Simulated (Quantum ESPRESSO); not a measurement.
# AlP, zinc blende or diamond type, strained in the (001) plane, stepped through biaxial strain in the plane, part 3 of 6

What law, if any, do the results for AlP, zinc blende or diamond type, strained in the (001) plane follow against biaxial strain in the plane?

Quantum ESPRESSO 7.5; plane-wave DFT, PBE, GBRV ultrasoft pseudopotentials.

So far. Step 2 (Variable-cell relaxation of the reference):  The last row is no step: it is a fresh SCF in the final cell with a new plane-wave basis, +0 meV from the row before. Step 3 (Relaxing cell and ions, -4 %):  The last row is no step: it is a fresh SCF in the final cell with a new plane-wave basis, -0 meV from the row before.

The structure was built from a prototype and need not be the compound's stable phase.

## (5) Complex band structure, -4 %

Level of this step: complex band structure by pwcond; plane-wave DFT, PBE, GBRV ultrasoft pseudopotentials (Quantum ESPRESSO).

pwcond with ikind = 0 solves for the decaying states at each energy.

The input, m0.cbs.in:

```
&inputcond
  outdir = './out'
  prefixl = 'm0.scf'
  band_file = 'm0.cbs'
  ikind = 0
  ewind = 4.0
  epsproj = 1e-05
  nz1 = 7
  energy0 = 4.0
  denergy = -0.1
/
3
  0.00000000 0.00000000 1.00000000
  0.50000000 0.00000000 1.00000000
  0.50000000 0.50000000 1.00000000
51
```

Started as:

```
> OMP_NUM_THREADS=1 mpirun -n 4 pwcond.x -in m0.cbs.in > m0.cbs.out
```

What it wrote:

```text
[banner, memory and clock lines left out]
Program PWCOND v.7.5 starts

          URL

     ./out/m0.scf.save/

     IMPORTANT: XC functional enforced from input :
     Exchange-correlation= PBE
                           (   1   4   3   4   0   0   0)
     Any further DFT definition will be discarded
     Please, verify this is what you really want

     Reading collected, re-writing distributed wavefunctions

===== INPUT FILE containing the left lead =====

     GEOMETRY:

     lattice parameter (alat)  =       7.0653  a.u.
     the volume                =     538.3366 (a.u.)^3
     the cross section         =      49.9187 (a.u.)^2
     l of the unit cell        =       1.5264 (alat)
     number of atoms/cell      =            4
     number of atomic types    =            2

     crystal axes: (cart. coord. in units of alat)
               a(1) = (  1.0000  0.0000  0.0000 )
               a(2) = (  0.0000  1.0000  0.0000 )
               a(3) = (  0.0000  0.0000  1.5264 )

   Cartesian axes

     site n.     atom                  positions (alat units)
          1        Al     tau(  1)=(  0.0000  0.0000  1.5264  )
          2        P      tau(  2)=(  0.5000  0.0000  0.3816  )
          3        Al     tau(  3)=(  0.5000  0.5000  0.7632  )
          4        P      tau(  4)=(  0.0000  0.5000  1.1448  )

     nr1s                      =           30
     nr2s                      =           30
     nr3s                      =           45
     nr1sx                     =           30
     nr2sx                     =           30
     nr3sx                     =           45
     nr1                       =           32
     nr2                       =           32
     nr3                       =           50
     nr1x                      =           32
     nr2x                      =           32
     nr3x                      =           50

 _______________________________
  Radii of nonlocal spheres:

     type       ibeta     ang. mom.          radius (alat units)
       Al         1         0                    0.2716
       Al         2         1                    0.2716
       Al         3         2                    0.2716
       P          1         0                    0.2130
       P          2         0                    0.2130
       P          3         1                    0.2130
       P          4         1                    0.2130
       P          5         2                    0.2130
       P          6         2                    0.2130
----- General information -----

----- Complex band structure calculation -----

     nrx                       =           30
     nry                       =           30
     nz1                       =            7

     energy0               =         4.0E+00
     denergy               =        -1.0E-01
     nenergy               =         51
     ecut2d                =         4.0E+01
     ewind                 =         4.0E+00
     epsproj               =         1.0E-05

     number of k_|| points=    3
                       cryst. coord.
        k(    1) = (   0.0000000   0.0000000), wk =   0.3333333
        k(    2) = (   0.5000000   0.0000000), wk =   0.3333333
        k(    3) = (   0.5000000   0.5000000), wk =   0.3333333
----- Information about left lead -----

     nocros                   =            9
     noins                    =           45
     norb                     =           63
     norbf                    =           63
     nrz                      =           45

      iorb      type   ibeta   ang. mom.   m       position (alat)
        1        1       1        0        1   taunew(   1)=(  0.0000  0.0000  0.0000)
        2        1       2        1        1   taunew(   2)=(  0.0000  0.0000  0.0000)
        3        1       2        1        2   taunew(   3)=(  0.0000  0.0000  0.0000)
        4        1       2        1        3   taunew(   4)=(  0.0000  0.0000  0.0000)
        5        1       3        2        1   taunew(   5)=(  0.0000  0.0000  0.0000)
        6        1       3        2        2   taunew(   6)=(  0.0000  0.0000  0.0000)
        7        1       3        2        3   taunew(   7)=(  0.0000  0.0000  0.0000)
        8        1       3        2        4   taunew(   8)=(  0.0000  0.0000  0.0000)
        9        1       3        2        5   taunew(   9)=(  0.0000  0.0000  0.0000)
       10        2       1        0        1   taunew(  10)=(  0.5000  0.0000  0.3816)
       11        2       2        0        1   taunew(  11)=(  0.5000  0.0000  0.3816)
       12        2       3        1        1   taunew(  12)=(  0.5000  0.0000  0.3816)
       13        2       3        1        2   taunew(  13)=(  0.5000  0.0000  0.3816)
       14        2       3        1        3   taunew(  14)=(  0.5000  0.0000  0.3816)
       15        2       4        1        1   taunew(  15)=(  0.5000  0.0000  0.3816)
       16        2       4        1        2   taunew(  16)=(  0.5000  0.0000  0.3816)
       17        2       4        1        3   taunew(  17)=(  0.5000  0.0000  0.3816)
       18        2       5        2        1   taunew(  18)=(  0.5000  0.0000  0.3816)
       19        2       5        2        2   taunew(  19)=(  0.5000  0.0000  0.3816)
       20        2       5        2        3   taunew(  20)=(  0.5000  0.0000  0.3816)
       21        2       5        2        4   taunew(  21)=(  0.5000  0.0000  0.3816)
       22        2       5        2        5   taunew(  22)=(  0.5000  0.0000  0.3816)
       23        2       6        2        1   taunew(  23)=(  0.5000  0.0000  0.3816)
       24        2       6        2        2   taunew(  24)=(  0.5000  0.0000  0.3816)
       25        2       6        2        3   taunew(  25)=(  0.5000  0.0000  0.3816)
       26        2       6        2        4   taunew(  26)=(  0.5000  0.0000  0.3816)
       27        2       6        2        5   taunew(  27)=(  0.5000  0.0000  0.3816)
       28        1       1        0        1   taunew(  28)=(  0.5000  0.5000  0.7632)
       29        1       2        1        1   taunew(  29)=(  0.5000  0.5000  0.7632)
       30        1       2        1        2   taunew(  30)=(  0.5000  0.5000  0.7632)
       31        1       2        1        3   taunew(  31)=(  0.5000  0.5000  0.7632)
       32        1       3        2        1   taunew(  32)=(  0.5000  0.5000  0.7632)
       33        1       3        2        2   taunew(  33)=(  0.5000  0.5000  0.7632)
       34        1       3        2        3   taunew(  34)=(  0.5000  0.5000  0.7632)
       35        1       3        2        4   taunew(  35)=(  0.5000  0.5000  0.7632)
       36        1       3        2        5   taunew(  36)=(  0.5000  0.5000  0.7632)
[...]
42        2       4        1        1   taunew(  42)=(  0.0000  0.5000  1.1448)
       43        2       4        1        2   taunew(  43)=(  0.0000  0.5000  1.1448)
       44        2       4        1        3   taunew(  44)=(  0.0000  0.5000  1.1448)
       45        2       5        2        1   taunew(  45)=(  0.0000  0.5000  1.1448)
       46        2       5        2        2   taunew(  46)=(  0.0000  0.5000  1.1448)
       47        2       5        2        3   taunew(  47)=(  0.0000  0.5000  1.1448)
       48        2       5        2        4   taunew(  48)=(  0.0000  0.5000  1.1448)
       49        2       5        2        5   taunew(  49)=(  0.0000  0.5000  1.1448)
       50        2       6        2        1   taunew(  50)=(  0.0000  0.5000  1.1448)
       51        2       6        2        2   taunew(  51)=(  0.0000  0.5000  1.1448)
       52        2       6        2        3   taunew(  52)=(  0.0000  0.5000  1.1448)
       53        2       6        2        4   taunew(  53)=(  0.0000  0.5000  1.1448)
       54        2       6        2        5   taunew(  54)=(  0.0000  0.5000  1.1448)
       55        1       1        0        1   taunew(  55)=(  0.0000  0.0000  1.5264)
       56        1       2        1        1   taunew(  56)=(  0.0000  0.0000  1.5264)
       57        1       2        1        2   taunew(  57)=(  0.0000  0.0000  1.5264)
       58        1       2        1        3   taunew(  58)=(  0.0000  0.0000  1.5264)
       59        1       3        2        1   taunew(  59)=(  0.0000  0.0000  1.5264)
       60        1       3        2        2   taunew(  60)=(  0.0000  0.0000  1.5264)
       61        1       3        2        3   taunew(  61)=(  0.0000  0.0000  1.5264)
       62        1       3        2        4   taunew(  62)=(  0.0000  0.0000  1.5264)
       63        1       3        2        5   taunew(  63)=(  0.0000  0.0000  1.5264)
    k slab    z(k)  z(k+1)     crossing(iorb=1,norb)
    1   0.0000 0.0339 0.0339   111111111000000000000000000000000000000000000000000000000000000
    2   0.0339 0.0678 0.0339   111111111000000000000000000000000000000000000000000000000000000
    3   0.0678 0.1018 0.0339   111111111000000000000000000000000000000000000000000000000000000
    4   0.1018 0.1357 0.0339   111111111000000000000000000000000000000000000000000000000000000
    5   0.1357 0.1696 0.0339   111111111111111111111111111000000000000000000000000000000000000
    6   0.1696 0.2035 0.0339   111111111111111111111111111000000000000000000000000000000000000
    7   0.2035 0.2374 0.0339   111111111111111111111111111000000000000000000000000000000000000
    8   0.2374 0.2714 0.0339   111111111111111111111111111000000000000000000000000000000000000
    9   0.2714 0.3053 0.0339   111111111111111111111111111000000000000000000000000000000000000
   10   0.3053 0.3392 0.0339   000000000111111111111111111000000000000000000000000000000000000
   11   0.3392 0.3731 0.0339   000000000111111111111111111000000000000000000000000000000000000
   12   0.3731 0.4070 0.0339   000000000111111111111111111000000000000000000000000000000000000
   13   0.4070 0.4410 0.0339   000000000111111111111111111000000000000000000000000000000000000
   14   0.4410 0.4749 0.0339   000000000111111111111111111000000000000000000000000000000000000
   15   0.4749 0.5088 0.0339   000000000111111111111111111111111111000000000000000000000000000
   16   0.5088 0.5427 0.0339   000000000111111111111111111111111111000000000000000000000000000
   17   0.5427 0.5766 0.0339   000000000111111111111111111111111111000000000000000000000000000
   18   0.5766 0.6105 0.0339   000000000111111111111111111111111111000000000000000000000000000
   19   0.6105 0.6445 0.0339   000000000000000000000000000111111111000000000000000000000000000
   20   0.6445 0.6784 0.0339   000000000000000000000000000111111111000000000000000000000000000
   21   0.6784 0.7123 0.0339   000000000000000000000000000111111111000000000000000000000000000
   22   0.7123 0.7462 0.0339   000000000000000000000000000111111111000000000000000000000000000
   23   0.7462 0.7801 0.0339   000000000000000000000000000111111111000000000000000000000000000
   24   0.7801 0.8141 0.0339   000000000000000000000000000111111111000000000000000000000000000
   25   0.8141 0.8480 0.0339   000000000000000000000000000111111111000000000000000000000000000
   26   0.8480 0.8819 0.0339   000000000000000000000000000111111111000000000000000000000000000
   27   0.8819 0.9158 0.0339   000000000000000000000000000111111111000000000000000000000000000
   28   0.9158 0.9497 0.0339   000000000000000000000000000111111111111111111111111111000000000
   29   0.9497 0.9837 0.0339   000000000000000000000000000111111111111111111111111111000000000
   30   0.9837 1.0176 0.0339   000000000000000000000000000111111111111111111111111111000000000
   31   1.0176 1.0515 0.0339   000000000000000000000000000111111111111111111111111111000000000
   32   1.0515 1.0854 0.0339   000000000000000000000000000000000000111111111111111111000000000
   33   1.0854 1.1193 0.0339   000000000000000000000000000000000000111111111111111111000000000
   34   1.1193 1.1533 0.0339   000000000000000000000000000000000000111111111111111111000000000
   35   1.1533 1.1872 0.0339   000000000000000000000000000000000000111111111111111111000000000
   36   1.1872 1.2211 0.0339   000000000000000000000000000000000000111111111111111111000000000
   37   1.2211 1.2550 0.0339   000000000000000000000000000000000000111111111111111111111111111
   38   1.2550 1.2889 0.0339   000000000000000000000000000000000000111111111111111111111111111
   39   1.2889 1.3229 0.0339   000000000000000000000000000000000000111111111111111111111111111
   40   1.3229 1.3568 0.0339   000000000000000000000000000000000000111111111111111111111111111
   41   1.3568 1.3907 0.0339   000000000000000000000000000000000000111111111111111111111111111
   42   1.3907 1.4246 0.0339   000000000000000000000000000000000000000000000000000000111111111
   43   1.4246 1.4585 0.0339   000000000000000000000000000000000000000000000000000000111111111
   44   1.4585 1.4924 0.0339   000000000000000000000000000000000000000000000000000000111111111
   45   1.4924 1.5264 0.0339   000000000000000000000000000000000000000000000000000000111111111
 ngper, shell number =          161          25
 ngper, n2d =          161         124
---  E-Ef =    4.0000000  k =    0.0000000   0.0000000
---  ie =          1  ik =          1
 Nchannels of the left tip =            3
 Right moving states:
   k1(2pi/a)   k2(2pi/a)   E-Ef (eV)
   0.1960112   0.0000000   4.0000000
  -0.2375088  -0.0000000   4.0000000
   0.4940086   0.0000000   4.0000000
 Left moving states:
   k1(2pi/a)   k2(2pi/a)   E-Ef (eV)
  -0.1960112   0.0000000   4.0000000
   0.2375088  -0.0000000   4.0000000
  -0.4940086  -0.0000000   4.0000000

---  E-Ef =    3.9000000  k =    0.0000000   0.0000000
---  ie =          2  ik =          1
 Nchannels of the left tip =            3
 Right moving states:
   k1(2pi/a)   k2(2pi/a)   E-Ef (eV)
   0.1791354   0.0000000   3.9000000
  -0.2649396  -0.0000000   3.9000000
   0.4734391   0.0000000   3.9000000
 Left moving states:
   k1(2pi/a)   k2(2pi/a)   E-Ef (eV)
  -0.1791354   0.0000000   3.9000000
   0.2649396  -0.0000000   3.9000000
  -0.4734391   0.0000000   3.9000000
[... further energies and points left out ...]
---  E-Ef =   -0.9000000  k =    0.5000000   0.5000000
---  ie =         50  ik =          3
 Nchannels of the left tip =            0
 Right moving states:
   k1(2pi/a)   k2(2pi/a)   E-Ef (eV)
 Left moving states:
   k1(2pi/a)   k2(2pi/a)   E-Ef (eV)

---  E-Ef =   -1.0000000  k =    0.5000000   0.5000000
---  ie =         51  ik =          3
 Nchannels of the left tip =            0
 Right moving states:
   k1(2pi/a)   k2(2pi/a)   E-Ef (eV)
 Left moving states:
   k1(2pi/a)   k2(2pi/a)   E-Ef (eV)

Note: The following floating-point exceptions are signalling: IEEE_UNDERFLOW_FLAG IEEE_DENORMAL
Note: The following floating-point exceptions are signalling: IEEE_UNDERFLOW_FLAG IEEE_DENORMAL
Note: The following floating-point exceptions are signalling: IEEE_UNDERFLOW_FLAG IEEE_DENORMAL
Note: The following floating-point exceptions are signalling: IEEE_UNDERFLOW_FLAG IEEE_DENORMAL
```

It took 85 s on 4 MPI ranks of Intel Xeon Platinum 8488C (Sapphire Rapids), shared host; peak memory 0.28 GiB; 5.6 min of CPU time.

K across = (0, 0) in the cell's reciprocal vectors; values within 0.0025 1/Å of each other count once, columns are sorted by size at each energy, a dash where no further value was kept. Table of Im kz of the slowest decaying states by energy, zero at the highest filled level of the SCF mesh:

```
energy (eV)  decay 1 (Å⁻¹)  decay 2 (Å⁻¹)  decay 3 (Å⁻¹)
      -1.00           0.73           1.01           1.70
      -0.80          0.703          0.987           1.68
      -0.50           0.66          0.944           1.66
      -0.30          0.078           0.63          0.915
       0.00          0.008          0.138          0.581
       0.20          0.161          0.547          0.836
       0.40          0.179          0.221           0.51
       0.70          0.197          0.274          0.449
       0.90          0.204          0.298          0.403
       1.10          0.209          0.315           0.35
       1.40          0.211          0.249          0.333
       1.60          0.142           0.21          0.339
       1.90          0.203          0.343          0.478
       2.10          0.194          0.342          0.418
       2.30          0.183          0.339          0.348
       2.60          0.159          0.208          0.329
       2.80          0.136          0.319           1.35
       3.00          0.103          0.306           1.33
       3.30          0.282           1.30           1.48
       3.50          0.261           1.28           1.46
       3.80           0.22           1.25           1.44
       4.00          0.185           1.23           1.42
```

K across = (1/2, 0) in the cell's reciprocal vectors; values within 0.0025 1/Å of each other count once, columns are sorted by size at each energy, a dash where no further value was kept. The Im kz of the slowest decaying states by energy, zero at the highest filled level of the SCF mesh:

```
energy (eV)  decay 1 (Å⁻¹)  decay 2 (Å⁻¹)  decay 3 (Å⁻¹)
      -1.00          0.118          0.615           1.18
      -0.80          0.151          0.464           1.16
      -0.70          0.163          0.309           1.15
      -0.50          0.183          0.361           1.12
      -0.30          0.198          0.516           1.10
      -0.10          0.208          0.582           1.08
       0.00          0.213          0.602           1.07
       0.20          0.219          0.631           1.04
       0.40          0.222          0.648           1.02
       0.60          0.223          0.658          0.992
       0.70          0.223          0.661          0.979
       0.90           0.22          0.663          0.953
       1.10          0.215          0.662          0.926
       1.20          0.211          0.661          0.912
       1.40          0.202          0.655          0.884
       1.60           0.19          0.648          0.855
       1.80          0.174          0.638          0.824
       1.90          0.164          0.632          0.809
       2.10          0.139           0.62          0.777
       2.30          0.104          0.605          0.743
       2.40          0.079          0.597          0.725
       2.60           0.58          0.688           1.72
       2.80          0.561          0.649           1.71
       3.00          0.541          0.606           1.69
       3.10          0.529          0.583           1.68
       3.30          0.506          0.533           1.67
       3.50          0.476          0.479           1.65
       3.70          0.406          0.451           1.63
       3.80          0.363          0.435           1.62
       4.00          0.234          0.401           1.60
```

K across = (1/2, 1/2) in the cell's reciprocal vectors; values within 0.0025 1/Å of each other count once, columns are sorted by size at each energy, a dash where no further value was kept. The Im kz of the slowest decaying states by energy, zero at the highest filled level of the SCF mesh:

```
energy (eV)  decay 1 (Å⁻¹)  decay 2 (Å⁻¹)  decay 3 (Å⁻¹)
      -1.00          0.299          0.304           2.06
      -0.80          0.298          0.308           2.04
      -0.70          0.296           0.31           2.04
      -0.50          0.291          0.311           2.02
      -0.30          0.282          0.309           2.01
      -0.10          0.271          0.305           1.99
       0.00          0.264          0.303           1.99
       0.20          0.248          0.296           1.97
       0.40          0.229          0.287           1.96
       0.60          0.205          0.276           1.94
       0.70          0.191          0.269           1.93
       0.90          0.157          0.254           1.92
       1.10          0.108          0.236           1.90
       1.20          0.071          0.226           1.90
       1.40          0.202           1.88           2.02
       1.60          0.173           1.87           2.01
       1.80          0.135           1.85              2
       1.90           0.11           1.84           1.99
       2.10           1.83           1.98           2.08
       2.30           1.81           1.97           2.06
       2.40           1.80           1.96           2.05
       2.60           1.79           1.95           2.04
       2.80           1.77           1.94           2.02
       3.00           1.75           1.92           2.00
       3.10           1.75           1.92           1.99
       3.30           1.73           1.90           1.98
       3.50           1.71           1.89              -
       3.70           1.70           1.88           1.94
       3.80           0.04           1.69           1.87
       4.00           0.07           1.67           1.85
```

(Continued in part 4 of 6.)

[Logs are printed without paths, hosts, clocks, repeated set-up lines and the standing remarks that a program may print on its own settings, such as how far it seeks lower states.]

[Hosts, paths, dates, database ids (printed as entryN), source tags and the programs' standing remarks are cut or masked in the printed files.]

[Maps of the electrostatic potential energy from the unnamed code leave out the sawtooth potential of an applied field or a dipole correction, so their vacuum need not be flat; planar profiles and work functions include it.]
